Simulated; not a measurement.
# Stack of 2H-WSSe under 1T-NiS2, upper layer turned by 180° in a perpendicular field, part 2 of 2

What dipole does a perpendicular field induce in the stack of 2H-WSSe under 1T-NiS2, upper layer turned by 180°, and does the gap follow? A positive field points along +c.

Plane-wave DFT, PBE-D3(BJ), built-in PAW.

So far. Step 2 (Relaxation): The lattice constant a goes from 3.300 to 3.263 Å.

## Step 3: Atoms held, field 0, start network

A sawtooth potential applies the field, turning back in the middle of the vacuum. With the dipole correction the typed value is the field outside the slab. The induced dipole is small, so the SCF threshold is tight.

The cell differs from the one that the last finished run ended in (c 48.242 → 26.439 Å).

The input, input.yaml:

```yaml
crystal:
  lattice:
    - [3.2628110095, 0.0, 0.0]
    - [-1.6314055048, 2.825677222, 0.0]
    - [0.0, 0.0, 26.4390673175]
  atoms:
    - { symbol: Se, position: [0.3333333333, 0.6666666667, 0.3404053514] }
    - { symbol: W, position: [0.0, 0.0, 0.4048376017] }
    - { symbol: S, position: [0.3333333333, 0.6666666667, 0.4624494945] }
    - { symbol: S, position: [0.6666666667, 0.3333333333, 0.5686287864] }
    - { symbol: Ni, position: [0.3333333333, 0.6666666667, 0.6139803842] }
    - { symbol: S, position: [0.0, 0.0, 0.6595946486] }
kpoints:
  mp_grid: { grid: [18, 18, 1] }
  band_path:
    path: [[0, 0, 0], [0.5, 0, 0], [0.33333333, 0.33333333, 0], [0, 0, 0]]
    npoints: 16
hamiltonian:
  xc: pbe
  dispersion: d3bj
scf:
  occupations: { method: fermi_dirac, width: 0.02585 }
  convergence: { dr2_threshold: 1.0e-10 }
efield:
  axis: 3
  dipole_correction: true
  ramp_position: 0.97
  ramp_width: 0.06
  amplitude: 0
output:
  dos: { projected: true, e_range: [-6, 5] }
  write_potential: true
  write_density: true
  volumetric_format: npy
  elf: true
```

On the command line:

```
$ dft run input.yaml --threads 2 --pin off --max-ram 4096MiB --backend cpu --events-out ev --progress --plain --runs-dir out
```

Numbers of over 12 decimals in the logs are rounded to 6 here.

The program printed:

```text
[...]
Crystal: 6 atoms, lattice volume = 243.759 Å³
Basis set: ecut = 420 eV, 4865 PW (Γ)
Bands: 40, of which v1, the nominal top of the filled ones, is band 33 counted from 1 (32 counted from 0)
Symmetry: 6 space group operations
[...]
k-points: 37 of 324 (time reversal used)
[...]
SCF iter   1: F=—  HF=-24404.518158 eV  |F-HF|=—  |Δ(HF+E_count)|=         —  Δρ=8.41e-3  dr2=3.13e-1  ethr=1.77e-3  p=-0.091 e·Å  D=-6.76e-2 V/Å  ΔV_dip=1.79 eV  dr2_dipole=8.47e-2  V_vac-E_F(+/−)=5.63/3.84 eV  ⟨swp⟩=10.7  Hψ=7405  notcnv=0
efield: sawtooth ramp at fractional position 0.9700 (set: `efield.ramp_position`, or a place that a band, a saddle search or an elastic batch's reference lends), width 0.0600; the density the first Hamiltonian is built on has a dipole p = -0.091 e·Å; the dipole correction subtracts the counter field D = -6.76e-2 V/Å, which shifts the + side's vacuum level by +1.79 eV against the − side's; the planar-averaged density in the ramp window peaks in size at 3.1e-5 e/Å³
[...]
SCF iter   2: F=—  HF=-24404.586131 eV  |F-HF|=—  |Δ(HF+E_count)|=   6.80e-2  Δρ=2.23e-2  dr2=1.23e0  ethr=4.74e-4  p=-0.037 e·Å  D=-2.72e-2 V/Å  ΔV_dip=0.72 eV  dr2_dipole=1.30e-1  V_vac-E_F(+/−)=5.50/4.78 eV  ⟨swp⟩=3.0  Hψ=2690  notcnv=0  defer=48  recentre
[...]
SCF iter  16: F=-24404.495420 eV  HF=-24404.495420 eV  |F-HF|=3.64e-11  |Δ(HF+E_count)|=  6.55e-11  Δρ=4.54e-8  dr2=5.37e-12  ethr=1.00e-12  p=-0.046 e·Å  D=-3.41e-2 V/Å  ΔV_dip=0.90 eV  dr2_dipole=6.19e-13  V_vac-E_F(+/−)=5.32/4.42 eV  ⟨swp⟩=11.6  Hψ=4118  notcnv=0
SCF 1 converged in 16 iterations: F = -24404.495420 eV  dr2 = 5.37e-12
[...]
NSCF: frozen V_eff on 49 k-points
efield: sawtooth ramp at fractional position 0.9700 (kept from the solve that this one continues, or follows in the run), width 0.0600; the density the first Hamiltonian is built on has a dipole p = -0.046 e·Å; the dipole correction subtracts the counter field D = -3.41e-2 V/Å, which shifts the + side's vacuum level by +0.90 eV against the − side's; the planar-averaged density in the ramp window peaks in size at 1.7e-5 e/Å³
WARN: The output density's exchange-correlation potential varies sharply where the density is thin. Do not read a vacuum level from v_tot or v_xc, or from such a field of the output density. On a cell that repeats whose density bears no net charge and no dipole along the vacuum's axis use v_es (v_loc + v_h of the components); under efield.dipole_correction with no amplitude use v_es + v_field, which holds any externa [...]
SCF converged after 16 iterations
Free energy (F): -24404.495420 eV
[...]
Internal energy: -24404.494429 eV  (E = F + TS)
E sigma→0 (E₀):  -24404.494925 eV
Entropy (-TS):   -0.000991 eV (-0.165 meV/atom)
Fermi energy:    2.063764 eV
Dipole field:    D = -0.034102 V/Å  (p = -0.045939 e·Å, saw-weighted, corrected)
Work function:   Φ+ = 5.3176 eV   Φ− = 4.4159 eV
Levels:          The Fermi level and band energies are counted from a zero that moves with the ramp; work functions are not
[...]
--- Band table (eV; the first three rows and the last of 37) ---
  k-point 0: bands = [... 29 lower, 0.6270, 1.7921, 1.7921, 2.0143, 3.6567, 3.6567, 4.2699, 4.2699, ... 3 higher]
  k-point 1: bands = [... 29 lower, 0.6719, 1.5951, 1.7552, 2.0091, 3.4666, 3.6224, 4.2106, 4.3349, ... 3 higher]
  k-point 2: bands = [... 29 lower, 0.7721, 1.2259, 1.6383, 1.8651, 3.0170, 3.5403, 3.9343, 4.2546, ... 3 higher]
  k-point 36: bands = [... 29 lower, -0.6398, 0.1673, 0.1968, 1.3820, 2.3912, 2.4224, 3.0202, 4.6489, ... 3 higher]
```

It took 73 s on 2 threads of Intel Xeon at 2.50GHz (Skylake/Cascade Lake), shared host; peak memory 0.77 GiB.

Reading the cycles: dr2 is the Hartree energy of the density residual (eV), the measure of convergence; HF is the Harris–Foulkes estimate of the energy, which meets the free energy F at convergence.

This step gave:

* energy at zero smearing: -24404.4949 eV
* dipole along the normal: -0.04594 e·Å
* gap along the path: 0.09435 eV
* smallest direct gap along the path: 0.9676 eV
* step between the vacuum levels: 0.9016 eV
* ionisation energy, upper face: 5.361 eV
* electron affinity, upper face: 5.267 eV
* ionisation energy, lower face: 4.460 eV
* gap, the smaller of path and mesh: 0.09435 eV

Running mean over a fixed 2.8 Å (it still follows the layers) of the planar mean; the ramp of the sawtooth is left out. Table of electron's electrostatic potential energy less the Fermi level by z:

z (Å), electron's electrostatic potential energy less the Fermi level (eV) and a bar from the least value:
```
        4        4.4 ############################
        5        4.4 ############################
        6        4.4 ############################
        7        3.3 ##########################
        8       -0.1 ####################
        9       -4.7 ###########
       10       -9.9 ##
       11      -10.7 
       12       -7.4 ######
       13       -1.8 #################
       14       -1.4 #################
       15       -5.5 ##########
       16       -9.2 ###
       17       -7.7 ######
       18       -2.2 ################
       19        2.8 #########################
       20        5.2 ##############################
       21        5.3 ##############################
       22        5.3 ##############################
       23        5.3 ##############################
```

The density of states has structure finer than the step of the table below, so its rows give means over 0.25 eV, whole bins alone (the curve runs from -6 to 2.05 eV). Peaks (eV: height): -5.530: 11.5, -4.980: 10.4, -4.870: 11.1, -4.510: 12.9, -4.240: 12.4, -2.640: 15.8, -2.530: 13.4.

The density of states by energy, zero at the Fermi level of the run, which the smearing sets inside the gap; means over each step:

```tsv
energy (eV)	density of states (states/eV a cell)
-5.75	3.91
-5.50	6.27
-5.25	4.71
-5.00	6.28
-4.75	4.98
-4.50	5.49
-4.25	6.35
-4.00	6.55
-3.75	5.12
-3.50	4.25
-3.25	5.21
-3.00	2.88
-2.75	7.16
-2.50	10.4
-2.25	6.72
-2.00	5.95
-1.75	4.38
-1.50	5.19
-1.25	5.30
-1.00	3.11
-0.75	1.70
-0.50	1.08
-0.25	0.615
0.00	0.796
0.25	2.42
0.50	3.05
0.75	3.33
1.00	3.77
1.25	3.65
1.50	4.54
1.75	3.91
```

Projected DOS per atom over height of the atomic layer and energy from the Fermi level. Layers: Se W S S Ni S from below.

Ten even steps from '_' (0.01 states/eV) to '@' (4.79 states/eV), each cell a mean:
```
..++________
..==________
__..__....::
______::::::
______......
____________
____________
____________
__::__......
__--....::..
______..--..
::......==..
--::::..@@..
..__..__::__
__....__==__
........::..
::::--..::..
......::==::
........==..
::..::..::..
......::::::
........__..
```
Columns: height of the atomic layer (Å) from 9 to 17.4 (not evenly spaced); rows upwards: energy from the Fermi level (eV) from -5.96 to 2.05.

The electronic bands at the labelled points (eV, zero at the Fermi level of the run, which the smearing sets inside the gap):

```tsv
point	band 30	band 31	band 32	band 33	band 34	band 35	band 36	band 37
Γ	-1.44	-0.27	-0.27	-0.05	1.59	1.59	2.21	2.21
halfway	-1.66	-1.39	-1.07	-1.07	0.28	1.31	1.51	1.82
M	-2.45	-2.26	-1.76	-1.56	0.98	1.29	1.90	2.28
halfway	-2.61	-2.10	-1.85	-1.03	0.48	0.81	1.59	2.54
K	-2.70	-1.90	-1.87	-0.68	0.33	0.36	0.96	2.59
halfway	-1.77	-1.66	-1.34	-0.92	0.40	0.74	1.30	1.88
Γ	-1.44	-0.27	-0.27	-0.05	1.59	1.59	2.21	2.21
```

Electrostatic potential energy in the ca plane at fractional y = 0.667, with atoms of Se and S and Ni within 0.2 Å of it. With pseudopotentials it is smooth inside the atoms' cores, unlike the true potential.

Ten even steps from '0' (-37 eV) to '9' (7 eV), each cell a mean:
```
99998886556889999998778888777899999999999999
99999886556889999998778898777899999999999999
99877787667877899998888778888999999999999999
98544468888522489999986213789999999999999999
97466547887201159999982000489999999999999999
97467547887111059999971000489999999999999999
98545468887511379999985102789999999999999999
99866787777777899999888777888999999999999999
```
Columns run along c (16.0 Å, from fractional 0.29 to 0.89 of the cell; values clipped at the 3rd and 97th percentile), rows up along a (3.3 Å). Atoms in or near the plane, at fractional coordinates: Se at (0.34, 0.33), S at (0.46, 0.33), Ni at (0.61, 0.33).

ELF in the ca plane at fractional y = 0.667, with atoms of Se and S and Ni within 0.2 Å of it. It is the smooth field of the valence electrons, not physical close to the nuclei.

Ten even steps from '0' (0.00) to '9' (0.93), each cell a mean:
```
00000000000000000123332233123320015777632467
00000000000000000112331133122210026777632477
00000000000000024567764222357764113666422357
00000000000001358888777422588898401233222223
00000000000002579985357423673389710011245321
00000000000002579984256423662289810011356421
00000000000001368997677422687799500132223223
00000000000000125677775322368875102566322356
```
Columns run along c (16.0 Å, from fractional 0.07 to 0.68 of the cell), rows up along a (3.3 Å). Atoms in or near the plane, at fractional coordinates: Se at (0.34, 0.33), S at (0.46, 0.33), Ni at (0.61, 0.33).

Valence density in the ca plane at fractional y = 0.667, with atoms of Se and S and Ni within 0.2 Å of it. It is the smooth field of the valence electrons, not physical close to the nuclei.

Ten steps, logarithmic in the rise over the least value, from '0' (0 e/Å³) to '9' (33 e/Å³), each cell a mean:
```
00000000000000000000111122111000000111111112
00000000000000000000111122111000000112111112
00000000000000000011111111111110000111111111
00000000000000000124432111122221000011245311
00000000000000000248962111232232100001489721
00000000000000000248962111232232100001599731
00000000000000000135542111223321000001256421
00000000000000000012221111112210000111122111
```
Columns run along c (16.0 Å, from fractional 0.07 to 0.68 of the cell), rows up along a (3.3 Å). Atoms in or near the plane, at fractional coordinates: Se at (0.34, 0.33), S at (0.46, 0.33), Ni at (0.61, 0.33).

The gap is 0.09 eV, with the valence edge 5.36 eV and the conduction edge 5.27 eV under the upper vacuum level. Spin-orbit coupling, left out in this run, matters for the bands of elements this heavy.

## Step 4: Single point, field 0.1 V/Å

Edit input.yaml of step 3 so:

```diff
@@ -26,7 +26,6 @@
   dipole_correction: true
-  ramp_position: 0.97
-  ramp_width: 0.06
-  amplitude: 0
+  ramp_position: 0.9527
+  ramp_width: 0.0889
+  amplitude: 0.1
 output:
-  dos: { projected: true, e_range: [-6, 5] }
   write_potential: true
@@ -34,2 +33 @@
   volumetric_format: npy
-  elf: true
```

The program printed:

```text
[...]
Crystal: 6 atoms, lattice volume = 243.759 Å³
Basis set: ecut = 420 eV, 4865 PW (Γ)
Bands: 40, of which v1, the nominal top of the filled ones, is band 33 counted from 1 (32 counted from 0)
Symmetry: 6 space group operations
[...]
k-points: 37 of 324 (time reversal used)
[...]
k-point 0: bands = [... 29 lower, 0.6394, 1.8208, 1.8208, 2.0157, 3.6846, 3.6846, 4.2572, 4.2572, ... 3 higher]
  k-point 1: bands = [... 29 lower, 0.6837, 1.6209, 1.7838, 2.0140, 3.4947, 3.6504, 4.1943, 4.3232, ... 3 higher]
  k-point 2: bands = [... 29 lower, 0.7814, 1.2537, 1.6669, 1.8714, 3.0452, 3.5683, 3.9094, 4.2434, ... 3 higher]
  k-point 36: bands = [... 29 lower, -0.6156, 0.1937, 0.2262, 1.3663, 2.4197, 2.4512, 3.0051, 4.6309, ... 3 higher]
[key lines of the parts left out:]
SCF converged after 17 iterations
Free energy (F): -24404.493430 eV
Fermi energy:    2.080700 eV
Dipole field:    D = 0.004527 V/Å  (p = 0.006099 e·Å, saw-weighted, corrected)
```

Elapsed: 77 s, on 2 threads; peak memory 0.75 GiB; 2.5 min of CPU time.

The dipole is 0.00610 e·Å, 0.0520 e·Å from its value without field, and the gap 0.119 eV.

## Step 5: Atoms held, field -0.1 V/Å

Edit input.yaml of step 4 so:

```diff
@@ -28,3 +28,3 @@
   ramp_width: 0.0889
-  amplitude: 0.1
+  amplitude: -0.1
 output:
```

The program printed:

```text
[...]
Crystal: 6 atoms, lattice volume = 243.759 Å³
Basis set: ecut = 420 eV, 4865 PW (Γ)
Bands: 40, of which v1, the nominal top of the filled ones, is band 33 counted from 1 (32 counted from 0)
Symmetry: 6 space group operations
[...]
k-points: 37 of 324 (time reversal used)
[...]
k-point 0: bands = [... 29 lower, 0.6200, 1.7701, 1.7701, 2.0168, 3.6355, 3.6355, 4.2849, 4.2849, ... 3 higher]
  k-point 1: bands = [... 29 lower, 0.6653, 1.5754, 1.7332, 2.0087, 3.4452, 3.6011, 4.2286, 4.3489, ... 3 higher]
  k-point 2: bands = [... 29 lower, 0.7671, 1.2048, 1.6165, 1.8635, 2.9956, 3.5189, 3.9608, 4.2681, ... 3 higher]
  k-point 36: bands = [... 29 lower, -0.6559, 0.1477, 0.1743, 1.3998, 2.3693, 2.4003, 3.0373, 4.6692, ... 3 higher]
[key lines of the parts left out:]
SCF converged after 16 iterations
Free energy (F): -24404.502626 eV
Fermi energy:    2.052220 eV
Dipole field:    D = -0.072900 V/Å  (p = -0.098204 e·Å, saw-weighted, corrected)
```

It took 78 s on 2 threads; peak memory 0.74 GiB; 2.5 min of CPU time.

The dipole is -0.0982 e·Å, -0.0523 e·Å from its value without field, and the gap 0.071 eV.

## Step 6: Response, atoms held

This step: plane-wave DFT, PBE-D3(BJ), built-in PAW; response to a field along the normal, atoms held.

The dipoles give the slope, and the difference of two potentials shows where the field is screened.

Numbers from this step:

```yaml
equivalent_conductor_thickness_p_eps_0ae: 10.24 Å
distance_between_the_outer_atoms: 8.439 Å
```

The dipole of the cell by applied field:

```tsv
applied field (V/Å)	dipole of the cell (e·Å)
-0.1000	-0.0982
0.0000	-0.0459
0.1000	0.00610
```

Local field over the applied field, running mean. From the potentials at -0.1 and 0.1 V/Å; running mean over 2.8 Å. Local field over applied field against z:

z (Å), local field over applied field and a bar:
```
        5      0.994 ##############################
        6      0.953 #############################
        7      0.765 #######################
        8      0.452 #############
        9      0.162 #####
       10      0.047 #
       11      0.038 #
       12      0.070 ##
       13      0.117 ###
       14      0.116 ###
       15      0.064 ##
       16      0.013 
       17      0.077 ##
       18      0.332 ##########
       19      0.664 ####################
       20      0.913 ###########################
       21      0.987 ##############################
       22      0.998 ##############################
```

Electrons, planar mean, per unit field. Table of induced electron density by z:

```tsv
z (Å)	induced electron density (e/Å³ per V/Å)
4.5	7.2e-6
5.0	2.2e-5
5.5	6.6e-5
6.0	1.9e-4
6.5	5.1e-4
7.0	0.00127
7.5	0.00267
8.0	0.00349
8.5	0.00152
9.0	8.5e-4
9.5	5.1e-4
10.0	-7.3e-4
10.5	1.2e-4
11.0	5.2e-5
11.5	2.2e-4
12.0	-4.6e-4
12.5	-4.4e-4
13.0	-7.6e-4
13.5	-3.2e-4
14.0	7.6e-4
14.5	9.0e-4
15.0	3.1e-4
15.5	2.4e-4
16.0	2.5e-5
16.5	9.3e-5
17.0	-5.0e-4
17.5	-0.00104
18.0	-0.00252
18.5	-0.00353
19.0	-0.00214
19.5	-9.3e-4
20.0	-3.7e-4
20.5	-1.3e-4
21.0	-4.7e-5
21.5	-1.6e-5
22.0	-5.1e-6
```

The smaller of the gaps on the path and on the k-mesh, counted as 0 under 0.03 eV. Table of gap by applied field:

```tsv
applied field (V/Å)	gap (eV)
-0.1000	0.0714
0.0000	0.0944
0.1000	0.119
```

By hand: between -0.1 and 0.1 V/Å the dipole changes by 0.1043 e·Å, a slope of 0.5215 e·Å²/V. A perfect conductor of thickness t has p = ε₀AEt, so t = 180.95 × 0.5215 / 9.220 = 10.24 Å (e/ε₀ = 180.95 V·Å, A in Å²).

The induced dipole is that of a conductor 10.24 Å thick.

## Step 7: Results

| Property | Result |
| --- | --- |
| gap without field | 0.0944 eV |
| ionisation energy, upper face | 5.36 eV |
| electron affinity, upper face | 5.27 eV |
| step between the vacuum levels | 0.902 eV |
| equivalent conductor thickness, atoms held | 10.2 Å |

In words: The induced dipole equals that of a perfect conductor 10.24 Å thick, while the outer atoms lie 8.44 Å apart; an out-of-plane ε follows only once a thickness t is chosen, by 1 − 1/ε = 10.24 Å / t. The two faces differ: the vacuum level above lies 0.90 eV higher than the one below. The gap goes from 0.09 eV to 0.07 eV at -0.1 V/Å. Semilocal functionals give gaps that are too small, and excitons are not included. The main runs have no spin polarisation; a magnetic state could lie lower and would change these results. Spin-orbit coupling is left out, which matters for the bands of elements this heavy.

[Logs are printed without paths, hosts, clocks, repeated set-up lines and the standing remarks that a program may print on its own settings, such as how far it seeks lower states.]

[Hosts, paths, dates, database ids (printed as entryN), source tags and the programs' standing remarks are cut or masked in the printed files.]

[Maps of the electrostatic potential energy from the program leave out the sawtooth potential of an applied field or a dipole correction, so their vacuum need not be flat; planar profiles and work functions include it.]

[The density of states shown here was stored with 400 of the rows of the run's finer table, so its peaks can read low, often by over a quarter, or be missed, and its means over a window can be off by a tenth or more.]
